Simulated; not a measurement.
Records of electronic-structure calculations.

```cif
data_v8cr
_symmetry_space_group_name_H-M 'P 1'
_symmetry_Int_Tables_number 1
_cell_length_a 2.6206
_cell_length_b 2.6206
_cell_length_c 71.7739
_cell_angle_alpha 90.000
_cell_angle_beta 90.000
_cell_angle_gamma 109.471
_cell_volume 464.72
loop_
_atom_site_label
_atom_site_type_symbol
_atom_site_fract_x
_atom_site_fract_y
_atom_site_fract_z
_atom_site_occupancy
V1 V 0.00000 0.00000 0.09753 1
V2 V 0.50000 0.50000 0.12734 1
V3 V 0.00000 0.00000 0.15715 1
V4 V 0.50000 0.50000 0.18696 1
V5 V 0.00000 0.00000 0.21678 1
V6 V 0.50000 0.50000 0.24659 1
V7 V 0.00000 0.00000 0.27640 1
V8 V 0.50000 0.50000 0.30621 1
V9 V 0.00000 0.00000 0.33602 1
V10 V 0.50000 0.50000 0.36583 1
V11 V 0.00000 0.00000 0.39565 1
V12 V 0.50000 0.50000 0.42546 1
Cr13 Cr 0.00000 0.00000 0.45327 1
Cr14 Cr 0.50000 0.50000 0.47907 1
Cr15 Cr 0.00000 0.00000 0.50488 1
V16 V 0.00000 0.00000 0.57454 1
V17 V 0.50000 0.50000 0.60435 1
V18 V 0.00000 0.00000 0.63417 1
V19 V 0.50000 0.50000 0.66398 1
V20 V 0.00000 0.00000 0.69379 1
V21 V 0.50000 0.50000 0.72360 1
V22 V 0.00000 0.00000 0.75341 1
V23 V 0.50000 0.50000 0.78322 1
V24 V 0.00000 0.00000 0.81304 1
V25 V 0.50000 0.50000 0.84285 1
V26 V 0.00000 0.00000 0.87266 1
V27 V 0.50000 0.50000 0.90247 1
_calc_subject 'I(V) of V(110) + 3 layers Cr(110) / 5.0 Å vacuum / V(110)'
_calc_method 'plane-wave DFT, PBE, PAW files; density and current solved under bias between two reservoirs (Landauer), atoms on ideal sites; PAW set soft_1 (and 2 further levels or steps)'
_calc_program 'unnamed code'
_calc_settings_of_one_run 'cutoff 420 eV, 8×8×1 k-mesh, Fermi-Dirac occupations, smearing width 0.1 eV, lead face V(110), overlayer Cr(110), overlayer layers 3, gap 5 A, plane to plane, PAW set soft 1'
_calc_cost '2 runs, 2.1 h in all on 4 threads of Arm Neoverse V1, shared host (the runs of this entry)'
_calc_notes 'This run has no spin polarisation, although Cr and V can carry a moment. The program’s warnings: xc potential rough in thin density. The runs have no spin polarisation, although Cr can order magnetically, which would change the channels.'
_calc_conductance_at_0_v '1.5e14 S/m²'
_calc_current_density_at_minus_1_v '-4.41e13 A/m²'
_calc_current_density_at_minus_0p5_v '-4.45e13 A/m²'
_calc_current_density_at_0p5_v '4.84e13 A/m²'
_calc_current_density_at_1_v '6.65e13 A/m²'
_calc_voltage_drop_at_1_v '0.936 V'
```

[Logs are printed without paths, hosts, clocks, repeated set-up lines and the standing remarks that a program may print on its own settings, such as how far it seeks lower states.]

[Hosts, paths, dates, database ids (printed as entryN), source tags and the programs' standing remarks are cut or masked in the printed files.]
